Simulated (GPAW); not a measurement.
# Screening of a field by Sc2C(OH)2 MXene monolayer

How does Sc2C(OH)2 MXene monolayer screen a perpendicular field?

Calculated with GPAW 26.7.0; GPAW, PAW setups; layer in a repeated cell with vacuum, relaxation of atoms and in-plane cell, in the first sound run; inputs show where later runs differ.

**1. Starting point**

The cell holds 7 atoms: 2 H, 2 O, 2 Sc and 1 C. Its edges and angles: a = 3.226 Å, b = 3.226 Å, c = 20.810 Å, α = 90.0°, β = 90.0°, γ = 120.0°. Vacuum lies along c.

**2. Relaxing the atoms**

The atoms are relaxed first, since the surface dipole, and with it the work function, follows the positions of the outer layers.

run.py reads:

```python
import json
import numpy as np
from ase import Atoms
from ase.filters import FrechetCellFilter
from ase.optimize import BFGS
from gpaw import GPAW, PW

slab = Atoms(
    ['H', 'O', 'Sc', 'C', 'Sc', 'O', 'H'],
    positions=[
        [-0.00000, 1.86258, 7.00000],
        [-0.00000, 1.86258, 7.98000],
        [1.61304, 0.93129, 9.13191],
        [0.00000, 0.00000, 10.40484],
        [-0.00000, 1.86258, 11.67776],
        [1.61304, 0.93129, 12.82968],
        [1.61304, 0.93129, 13.80968]],
    cell=[[3.22608, 0.0, 0.0], [-1.61304, 2.79387, 0.0], [0.0, 0.0, 20.8097]],
    pbc=[True, True, True])

slab.calc = GPAW(mode=PW(600), xc='PBE', kpts={'size': (12, 12, 1), 'gamma': True},
                 occupations={'name': 'fermi-dirac', 'width': 0.05}, nbands='160%',
                 convergence={'density': 1e-05}, maxiter=200,
                 symmetry={'tolerance': 1e-3}, txt='slab.txt')
result = {}
# The in-plane cell is free; stress needs a cell that repeats along all three vectors
path = []
opt = BFGS(FrechetCellFilter(slab, mask=[1, 1, 0, 0, 0, 1]), maxstep=0.2)
opt.attach(lambda: path.append((slab.get_potential_energy(), slab.positions.tolist(), slab.get_forces().tolist())))
result['relaxed'] = bool(opt.run(fmax=0.02, steps=45))
result['path'] = path
result['cell'] = slab.cell.tolist()
print('in-plane lattice', slab.cell.cellpar().round(4)[[0, 1, 5]])
energy = slab.get_potential_energy()
fermi = slab.calc.get_fermi_level()
v = slab.calc.get_electrostatic_potential().mean((0, 1)) - fermi
n = slab.calc.get_pseudo_density().mean((0, 1))
L = slab.cell[2, 2]
z = np.arange(len(v)) * L / len(v)
low, high = slab.positions[:, 2].min(), slab.positions[:, 2].max()
below, above = np.interp([low - 4.8, high + 4.8], z, v)
slopes = [np.interp(x, z, np.gradient(v, z)) for x in (low - 4.8, high + 4.8)]
eps = np.array([[slab.calc.get_eigenvalues(k, s) for k in range(len(slab.calc.get_ibz_k_points()))]
                for s in range(slab.calc.get_number_of_spins())]) - fermi
top, bottom = eps[eps < 0].max(), eps[eps > 0].min()
dipole = slab.get_dipole_moment()[2]
print(f'energy {energy:.4f} eV, Fermi level {fermi:.4f} eV, dipole {dipole:.5f} e A')
print(f'potential 4.8 A off the faces, from the Fermi level: lower {below:.4f} eV, upper {above:.4f} eV')
print(f'slope of the potential there: lower {slopes[0]:.5f}, upper {slopes[1]:.5f} eV/A')
print(f'nearest levels on the mesh: {top:.4f} and {bottom:.4f} eV')
print('magnetic moment', round(slab.get_magnetic_moment(), 3))
result.update(energy=energy, fermi=fermi, dipole=dipole, below=below, above=above, slopes=slopes, edges=[top, bottom],
              z=z.tolist(), v=v.tolist(), n=n.tolist(), positions=slab.positions.tolist(),
              forces=slab.get_forces(apply_constraint=False).tolist(), moments=slab.get_magnetic_moments().tolist())
json.dump(result, open('result.json', 'w'))
```

Run with:

```sh
$ OMP_NUM_THREADS=1 OPENBLAS_NUM_THREADS=1 python run.py
```

The program printed:

```text
Step          Energy          fmax
BFGS:    0      -46.016444        1.340351
BFGS:    1      -46.057709        0.792101
BFGS:    2      -46.082531        0.568561
BFGS:    3      -46.116370        0.442922
BFGS:    4      -46.130197        0.478117
BFGS:    5      -46.167220        0.287632
BFGS:    6      -46.175656        0.097953
BFGS:    7      -46.176199        0.012151
in-plane lattice [  3.2693   3.2693 120.    ]
energy -46.1760 eV, Fermi level 1.4465 eV, dipole -0.00032 e A
potential 4.8 A off the faces, from the Fermi level: lower 1.2985 eV, upper 1.2998 eV
slope of the potential there: lower -0.00133, upper 0.00071 eV/A
nearest levels on the mesh: -0.2079 and 0.1499 eV
magnetic moment 0.0
```

Elapsed: 7.1 min, on 1 thread of Intel Xeon Platinum 8488C (Sapphire Rapids), shared host; peak memory 0.5 GiB.

This step gave:

```
dipole along the normal                    : -3.23e-4 e·Å
levels nearest the Fermi level on the mesh : -0.2079, 0.1499 eV from the Fermi level
```

The electrostatic potential energy of an electron (without an applied field's), less the Fermi level, planar mean oscillates, so the rows of the table below give means over windows of 1 Å about each position, cut where the curve ends. Its maxima inside the range that stand out by 2 % of the span (Å: eV): 7.2: 0.372, 8.3: -4.69, 10.0: -4.28, 10.8: -4.28, 12.5: -4.69, 13.6: 0.376. Its minima: 6.9: -0.587, 7.9: -8.85, 9.1: -14.6, 10.4: -8.88, 11.7: -14.6, 12.9: -8.85, 13.9: -0.583.

The electrostatic potential energy of an electron (without an applied field's), less the Fermi level, planar mean by z; means over each step:

| z (Å) | electrostatic potential energy of an electron (without an applied field's), less the Fermi level, planar mean (eV) |
| --- | --- |
| 0 | 1.30 |
| 1 | 1.30 |
| 2 | 1.30 |
| 3 | 1.30 |
| 4 | 1.29 |
| 5 | 1.27 |
| 6 | 1.05 |
| 7 | -0.119 |
| 8 | -5.95 |
| 9 | -11.4 |
| 10 | -6.53 |
| 11 | -7.08 |
| 12 | -10.2 |
| 13 | -5.08 |
| 14 | 0.121 |
| 15 | 1.15 |
| 16 | 1.28 |
| 17 | 1.30 |
| 18 | 1.30 |
| 19 | 1.30 |
| 20 | 1.30 |

The pseudo valence density, planar mean oscillates, so the rows of the table below give means over windows of 1.21 Å about each position, cut where the curve ends. Its maxima inside the range that stand out by 2 % of the span (Å: e/Å³): 8.0: 0.812, 9.2: 1.21, 10.4: 0.474, 11.6: 1.21, 12.8: 0.812. Its minima: 8.5: 0.436, 9.9: 0.432, 10.9: 0.433, 12.3: 0.436.

The pseudo valence density, planar mean by z; means over each step:

z (Å), pseudo valence density, planar mean (e/Å³) and a bar:
```
     4.23       0.00 
     5.45       0.00 
     6.65       0.09 ###
     7.87       0.58 #####################
     9.07       0.83 ##############################
    10.29       0.46 #################
    11.50       0.82 ##############################
    12.71       0.61 ######################
    13.91       0.16 ######
    15.12       0.01 
    16.34       0.00 
    17.54       0.00
```

The relaxation lowered the energy of the cell by 0.162 eV (energies extrapolated to zero smearing; the optimiser's log prints free energies). The largest force left on a free atom is 0.012 eV/Å.

**3. The slab's potential**

With the geometry fixed, the planar mean of the potential gives the vacuum level on each side.

This step: GPAW, PAW setups; slab in vacuum (GPAW 26.7.0).

The cell differs from the one that the last finished run ended in (c 20.810 → 20.961 Å).

run.py reads:

```python
import json
import numpy as np
from ase import Atoms
from gpaw import GPAW, PW

slab = Atoms(
    ['H', 'O', 'Sc', 'C', 'Sc', 'O', 'H'],
    positions=[
        [0.00000, 1.88751, 7.00000],
        [0.00000, 1.88751, 7.96942],
        [1.63463, 0.94375, 9.21265],
        [-0.00000, -0.00000, 10.48046],
        [0.00000, 1.88751, 11.74826],
        [1.63463, 0.94375, 12.99150],
        [1.63463, 0.94375, 13.96092]],
    cell=[[3.26926, -0.0, 0.0], [-1.63463, 2.83126, 0.0], [0.0, 0.0, 20.9609]],
    pbc=[True, True, False])

slab.calc = GPAW(mode=PW(500), xc='PBE', kpts={'size': (12, 12, 1), 'gamma': True},
                 occupations={'name': 'fermi-dirac', 'width': 0.05}, nbands='160%',
                 convergence={'density': 1e-05}, maxiter=200,
                 poissonsolver={'dipolelayer': 'xy'},
                 symmetry={'tolerance': 1e-3}, txt='slab.txt')
result = {}
energy = slab.get_potential_energy()
fermi = slab.calc.get_fermi_level()
v = slab.calc.get_electrostatic_potential().mean((0, 1)) - fermi
n = slab.calc.get_pseudo_density().mean((0, 1))
L = slab.cell[2, 2]
z = np.arange(len(v)) * L / len(v)
low, high = slab.positions[:, 2].min(), slab.positions[:, 2].max()
below, above = np.interp([low - 4.8, high + 4.8], z, v)
slopes = [np.interp(x, z, np.gradient(v, z)) for x in (low - 4.8, high + 4.8)]
eps = np.array([[slab.calc.get_eigenvalues(k, s) for k in range(len(slab.calc.get_ibz_k_points()))]
                for s in range(slab.calc.get_number_of_spins())]) - fermi
top, bottom = eps[eps < 0].max(), eps[eps > 0].min()
dipole = slab.get_dipole_moment()[2]
print(f'energy {energy:.4f} eV, Fermi level {fermi:.4f} eV, dipole {dipole:.5f} e A')
print(f'potential 4.8 A off the faces, from the Fermi level: lower {below:.4f} eV, upper {above:.4f} eV')
print(f'slope of the potential there: lower {slopes[0]:.5f}, upper {slopes[1]:.5f} eV/A')
print(f'nearest levels on the mesh: {top:.4f} and {bottom:.4f} eV')
print('magnetic moment', round(slab.get_magnetic_moment(), 3))
result.update(energy=energy, fermi=fermi, dipole=dipole, below=below, above=above, slopes=slopes, edges=[top, bottom],
              z=z.tolist(), v=v.tolist(), n=n.tolist(), positions=slab.positions.tolist(),
              forces=slab.get_forces(apply_constraint=False).tolist(), moments=slab.get_magnetic_moments().tolist())
json.dump(result, open('result.json', 'w'))
```

The program printed:

```text
energy -45.4614 eV, Fermi level 1.4237 eV, dipole 0.00024 e A
potential 4.8 A off the faces, from the Fermi level: lower 1.3088 eV, upper 1.3044 eV
slope of the potential there: lower -0.00106, upper 0.00106 eV/A
nearest levels on the mesh: -0.2072 and 0.1494 eV
magnetic moment 0.0
```

It took 51 s on 1 thread; peak memory 0.27 GiB.

This step gave:

| Quantity | Value |
| --- | --- |
| dipole along the normal | 2.39e-4 e·Å |
| levels nearest the Fermi level on the mesh | -0.2072, 0.1494 eV from the Fermi level |
| upper work function | 1.304 eV |
| lower work function | 1.309 eV |

The electrostatic potential energy of an electron (without an applied field's), less the Fermi level, planar mean oscillates, so the rows of the table below give means over windows of 0.5 Å about each position, cut where the curve ends. Its maxima inside the range that stand out by 2 % of the span (Å: eV): 7.30: 0.403, 8.42: -4.68, 10.01: -4.22, 10.95: -4.22, 12.54: -4.69, 13.66: 0.399. Its minima: 7.02: -0.570, 7.95: -8.80, 9.17: -14.6, 10.48: -8.88, 11.79: -14.6, 13.01: -8.81, 13.94: -0.574.

The electrostatic potential energy of an electron (without an applied field's), less the Fermi level, planar mean by z; means over each step:

| z (Å) | electrostatic potential energy of an electron (without an applied field's), less the Fermi level, planar mean (eV) |
| --- | --- |
| 0.0 | 1.31 |
| 0.5 | 1.31 |
| 1.0 | 1.31 |
| 1.5 | 1.31 |
| 2.0 | 1.31 |
| 2.5 | 1.31 |
| 3.0 | 1.31 |
| 3.5 | 1.31 |
| 4.0 | 1.30 |
| 4.5 | 1.30 |
| 5.0 | 1.28 |
| 5.5 | 1.25 |
| 6.0 | 1.14 |
| 6.5 | 0.665 |
| 7.0 | -0.241 |
| 7.5 | -1.21 |
| 8.0 | -7.48 |
| 8.5 | -5.76 |
| 9.0 | -12.3 |
| 9.5 | -10.9 |
| 10.0 | -5.04 |
| 10.5 | -7.67 |
| 11.0 | -5.08 |
| 11.5 | -11.5 |
| 12.0 | -11.8 |
| 12.5 | -5.60 |
| 13.0 | -7.33 |
| 13.5 | -0.849 |
| 14.0 | -0.255 |
| 14.5 | 0.729 |
| 15.0 | 1.15 |
| 15.5 | 1.25 |
| 16.0 | 1.28 |
| 16.5 | 1.29 |
| 17.0 | 1.30 |
| 17.5 | 1.30 |
| 18.0 | 1.30 |
| 18.5 | 1.30 |
| 19.0 | 1.30 |
| 19.5 | 1.31 |
| 20.0 | 1.31 |
| 20.5 | 1.31 |

The pseudo valence density, planar mean oscillates, so the rows of the table below give means over windows of 1.12 Å about each position, cut where the curve ends. Its maxima inside the range that stand out by 2 % of the span (Å: e/Å³): 8.0: 0.812, 9.2: 1.21, 10.5: 0.474, 11.8: 1.21, 12.9: 0.812. Its minima: 8.6: 0.443, 9.9: 0.436, 11.0: 0.436, 12.4: 0.443.

The pseudo valence density, planar mean by z; means over each step:

z (Å), pseudo valence density, planar mean (e/Å³) and a bar:
```
     3.92       0.00 
     5.04       0.00 
     6.16       0.02 #
     7.28       0.30 ##########
     8.40       0.64 ######################
     9.52       0.81 ############################
    10.64       0.46 ################
    11.76       0.86 ##############################
    12.88       0.61 #####################
    14.00       0.15 #####
    15.12       0.01 
    16.24       0.00 
    17.36       0.00
```

Force by atom:

```
atom  x (eV/Å)  y (eV/Å)  z (eV/Å)   size
  H1     0.000     0.000    -0.094  0.094
  O2     0.000     0.000     0.111  0.111
 Sc3     0.000     0.000    -0.012  0.012
  C4     0.000     0.000     0.000  0.000
 Sc5     0.000     0.000     0.012  0.012
  O6     0.000     0.000    -0.111  0.111
  H7     0.000     0.000     0.094  0.094
```

The potential is flat to 0.001 eV/Å where it is read, so the vacuum is wide enough.

**4. Field on**

A uniform field along the normal polarises the slab; the atoms stay fixed, so this is the electronic response alone.

run.py, as its differences from that of step 3:

```diff
@@ -4,2 +4,3 @@
 from gpaw import GPAW, PW
+from gpaw.external import ConstantElectricField
 
@@ -22,2 +23,3 @@
                  poissonsolver={'dipolelayer': 'xy'},
+                 external=ConstantElectricField(-0.2, [0, 0, 1]),
                  symmetry={'tolerance': 1e-3}, txt='slab.txt')
```

The program printed:

```text
energy -45.4692 eV, Fermi level 1.2047 eV, dipole -0.09283 e A
potential 4.8 A off the faces, from the Fermi level: lower 0.7076 eV, upper 2.5118 eV
slope of the potential there: lower -0.00187, upper 0.01641 eV/A
nearest levels on the mesh: -0.0945 and 0.0300 eV
magnetic moment 0.0
```

Run time: 3.9 min. Hardware: 1 thread; peak memory 0.58 GiB.

Numbers from this step:

```
dipole along the normal                                         : -0.09283 e·Å
levels nearest the Fermi level on the mesh                      : -0.09453, 0.03003 eV from the Fermi level
potential below the slab, the applied field's own ramp left out : 0.7076 eV from the Fermi level
potential above the slab, the applied field's own ramp left out : 2.512 eV from the Fermi level
```

The electrostatic potential energy of an electron (without an applied field's), less the Fermi level, planar mean oscillates, so the rows of the table below give means over windows of 1 Å about each position, cut where the curve ends. Its maxima inside the range that stand out by 2 % of the span (Å: eV): 7.3: -0.0449, 8.4: -4.95, 10.0: -4.20, 10.9: -4.02, 12.5: -4.17, 13.7: 1.14, 20.5: 2.52. Its minima: 7.0: -1.06, 8.0: -9.15, 9.2: -14.7, 10.5: -8.78, 11.8: -14.2, 13.0: -8.19, 13.9: 0.223.

Table of electrostatic potential energy of an electron (without an applied field's), less the Fermi level, planar mean by z; means over each step:

z (Å), electrostatic potential energy of an electron (without an applied field's), less the Fermi level, planar mean (eV) and a bar from the least value:
```
        0        1.1 ###########################
        1        0.7 ##########################
        2        0.7 ##########################
        3        0.7 ##########################
        4        0.7 ##########################
        5        0.7 ##########################
        6        0.5 ##########################
        7       -0.5 #######################
        8       -6.0 ###########
        9      -11.2 
       10       -6.7 ##########
       11       -6.6 ##########
       12      -10.4 ##
       13       -4.9 ##############
       14        0.9 ##########################
       15        2.1 #############################
       16        2.4 ##############################
       17        2.4 ##############################
       18        2.5 ##############################
       19        2.5 ##############################
       20        2.5 ##############################
```

Force by atom:

```csv
atom,x (eV/Å),y (eV/Å),z (eV/Å),size
H1,0.000,0.000,-0.094,0.094
O2,0.000,0.000,0.155,0.155
Sc3,0.000,0.000,-0.099,0.099
C4,0.000,0.000,0.036,0.036
Sc5,0.000,0.000,0.015,0.015
O6,0.000,0.000,-0.110,0.110
H7,0.000,0.000,0.104,0.104
```

The dipole is now -0.0928 e Å, against 2.4e-4 in the run without a field.

**5. In a field**

run.py, as its differences from that of step 4:

```diff
@@ -23,3 +23,3 @@
                  poissonsolver={'dipolelayer': 'xy'},
-                 external=ConstantElectricField(-0.2, [0, 0, 1]),
+                 external=ConstantElectricField(-0.1, [0, 0, 1]),
                  symmetry={'tolerance': 1e-3}, txt='slab.txt')
```

The program printed:

```text
energy -45.4632 eV, Fermi level 1.3431 eV, dipole -0.04259 e A
potential 4.8 A off the faces, from the Fermi level: lower 0.9910 eV, upper 1.8216 eV
slope of the potential there: lower -0.00093, upper 0.00384 eV/A
nearest levels on the mesh: -0.1524 and 0.0943 eV
magnetic moment 0.0
```

Run time: 3.8 min. Hardware: 1 thread; peak memory 0.58 GiB.

This step gave:

| Property | Result |
| --- | --- |
| dipole along the normal | -0.04259 e·Å |
| levels nearest the Fermi level on the mesh | -0.1524, 0.09433 eV from the Fermi level |
| potential below the slab, the applied field's own ramp left out | 0.9910 eV from the Fermi level |
| potential above the slab, the applied field's own ramp left out | 1.822 eV from the Fermi level |

The electrostatic potential energy of an electron (without an applied field's), less the Fermi level, planar mean oscillates, so the rows of the table below give means over windows of 0.5 Å about each position, cut where the curve ends. Its maxima inside the range that stand out by 2 % of the span (Å: eV): 7.30: 0.173, 8.42: -4.82, 10.01: -4.21, 10.95: -4.12, 12.54: -4.43, 13.66: 0.757. Its minima: 7.02: -0.821, 7.95: -8.98, 9.17: -14.7, 10.48: -8.83, 11.79: -14.4, 13.01: -8.51, 13.94: -0.192.

Table of electrostatic potential energy of an electron (without an applied field's), less the Fermi level, planar mean by z; means over each step:

| z (Å) | electrostatic potential energy of an electron (without an applied field's), less the Fermi level, planar mean (eV) |
| --- | --- |
| 0.0 | 1.26 |
| 0.5 | 1.02 |
| 1.0 | 0.992 |
| 1.5 | 0.992 |
| 2.0 | 0.991 |
| 2.5 | 0.991 |
| 3.0 | 0.990 |
| 3.5 | 0.989 |
| 4.0 | 0.987 |
| 4.5 | 0.983 |
| 5.0 | 0.974 |
| 5.5 | 0.947 |
| 6.0 | 0.848 |
| 6.5 | 0.386 |
| 7.0 | -0.493 |
| 7.5 | -1.42 |
| 8.0 | -7.65 |
| 8.5 | -5.89 |
| 9.0 | -12.4 |
| 9.5 | -10.9 |
| 10.0 | -5.04 |
| 10.5 | -7.62 |
| 11.0 | -4.98 |
| 11.5 | -11.4 |
| 12.0 | -11.6 |
| 12.5 | -5.36 |
| 13.0 | -7.03 |
| 13.5 | -0.506 |
| 14.0 | 0.132 |
| 14.5 | 1.15 |
| 15.0 | 1.61 |
| 15.5 | 1.72 |
| 16.0 | 1.77 |
| 16.5 | 1.79 |
| 17.0 | 1.80 |
| 17.5 | 1.81 |
| 18.0 | 1.82 |
| 18.5 | 1.82 |
| 19.0 | 1.82 |
| 19.5 | 1.82 |
| 20.0 | 1.82 |
| 20.5 | 1.79 |

Force by atom:

```csv
atom,x (eV/Å),y (eV/Å),z (eV/Å),size
H1,0.000,0.000,-0.093,0.093
O2,0.000,0.000,0.130,0.130
Sc3,0.000,0.000,-0.050,0.050
C4,0.000,0.000,0.022,0.022
Sc5,0.000,0.000,-0.002,0.002
O6,0.000,0.000,-0.106,0.106
H7,0.000,0.000,0.098,0.098
```

The dipole is now -0.0426 e Å, against 2.4e-4 in the run without a field.

**6. Field on**

run.py, as its differences from that of step 5:

```diff
@@ -23,3 +23,3 @@
                  poissonsolver={'dipolelayer': 'xy'},
-                 external=ConstantElectricField(-0.1, [0, 0, 1]),
+                 external=ConstantElectricField(-0.05, [0, 0, 1]),
                  symmetry={'tolerance': 1e-3}, txt='slab.txt')
```

The program printed:

```text
energy -45.4619 eV, Fermi level 1.3977 eV, dipole -0.02075 e A
potential 4.8 A off the faces, from the Fermi level: lower 1.1346 eV, upper 1.5397 eV
slope of the potential there: lower -0.00085, upper 0.00182 eV/A
nearest levels on the mesh: -0.1875 and 0.1299 eV
magnetic moment 0.0
```

The job ended after 3.6 min (1 thread; peak memory 0.58 GiB).

**7. Field on**

run.py, as its differences from that of step 6:

```diff
@@ -23,3 +23,3 @@
                  poissonsolver={'dipolelayer': 'xy'},
-                 external=ConstantElectricField(-0.05, [0, 0, 1]),
+                 external=ConstantElectricField(0.05, [0, 0, 1]),
                  symmetry={'tolerance': 1e-3}, txt='slab.txt')
```

The program printed:

```text
energy -45.4619 eV, Fermi level 1.3977 eV, dipole 0.02075 e A
potential 4.8 A off the faces, from the Fermi level: lower 1.5397 eV, upper 1.1347 eV
slope of the potential there: lower -0.00182, upper 0.00085 eV/A
nearest levels on the mesh: -0.1875 and 0.1299 eV
magnetic moment 0.0
```

Run time: 3.8 min. Hardware: 1 thread; peak memory 0.57 GiB.

[end of part 1 of 2]

[Logs are printed without paths, hosts, clocks, repeated set-up lines and the standing remarks that a program may print on its own settings, such as how far it seeks lower states.]

[Hosts, paths, dates, database ids (printed as entryN), source tags and the programs' standing remarks are cut or masked in the printed files.]
